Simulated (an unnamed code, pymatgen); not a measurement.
# YSi2Mo2: calculated diffraction lines

Space group I4/mmm (no. 139), a = 3.9298 Å, c = 11.1149 Å.

| site | atom | x | y | z |
| --- | --- | --- | --- | --- |
| 4d | Mo | 1/2 | 0 | 1/4 |
| 2a | Y | 0 | 0 | 0 |
| 4e | Si | 1/2 | 1/2 | 0.1071 |

A made-up structure: cell and coordinates come from a PBEsol relaxation of a made-up starting structure.

Predict the lines for neutrons of λ = 2.41 Å, 0° to 90° (lines of intensity 0.5 or more), with no thermal factor.

```csv
2θ (°),d (Å),I,hkl
25.045,5.5574,3.1,002
37.959,3.7050,0.6,101
51.398,2.7788,0.8,110
51.399,2.7787,10.7,004
53.102,2.6958,27.9,103
58.003,2.4854,100.0,112
75.652,1.9649,56.7,200
75.653,1.9649,22.6,114
77.039,1.9349,32.1,105
81.154,1.8525,1.8,202
81.155,1.8525,3.5,006
```

The strongest lines are 112 at 58.00°, 200 at 75.65° and 105 at 77.04°. These are simulated lines (pymatgen; kinematic powder neutron diffraction, constant wavelength, bound coherent scattering lengths of natural elements, Lorentz factor 1/(sin² θ cos θ), nuclear scattering alone).

Intensity goes as |F|² × multiplicity × Lorentz factor, with F = Σ b exp(−B s²) × Σ exp 2πi(hx + ky + lz) over the elements, s = sin θ/λ (b in fm):

| hkl | s (Å⁻¹) | Mo: b·T × phase sum | Y: b·T × phase sum | Si: b·T × phase sum | abs F | m | L | I |
| --- | --- | --- | --- | --- | --- | --- | --- | --- |
| 112 | 0.201 | 6.71 × (4.00) | 7.75 × (2.00) | 4.15 × (0.89) | 46.1 | 8 | 4.9 | 100.0 |
| 105 | 0.258 | 6.71 × (0.00) | 7.75 × (2.00) | 4.15 × (3.90) | 31.7 | 8 | 3.3 | 32.1 |
| 110 | 0.180 | 6.71 × (-4.00) | 7.75 × (2.00) | 4.15 × (4.00) | 5.2 | 4 | 5.9 | 0.8 |

For 112, |F| is 78 % of what all atoms in phase would give; for 110 it is 9 %.

Wall times of the underlying runs (YSi2Mo2), all on 4 threads of Arm Neoverse V2, shared host:

| program | run | level | atoms | k-mesh | cutoff | wall time |
| --- | --- | --- | --- | --- | --- | --- |
| pymatgen | neutron powder pattern | – | – | – | – | 0.98 s |
| unnamed code | cell relaxation | PBEsol | 5 | 9×9×9 | 420 eV | 16 s |

[Logs are printed without paths, hosts, clocks, repeated set-up lines and the standing remarks that a program may print on its own settings, such as how far it seeks lower states.]

[A formula made up here can match a known compound.]
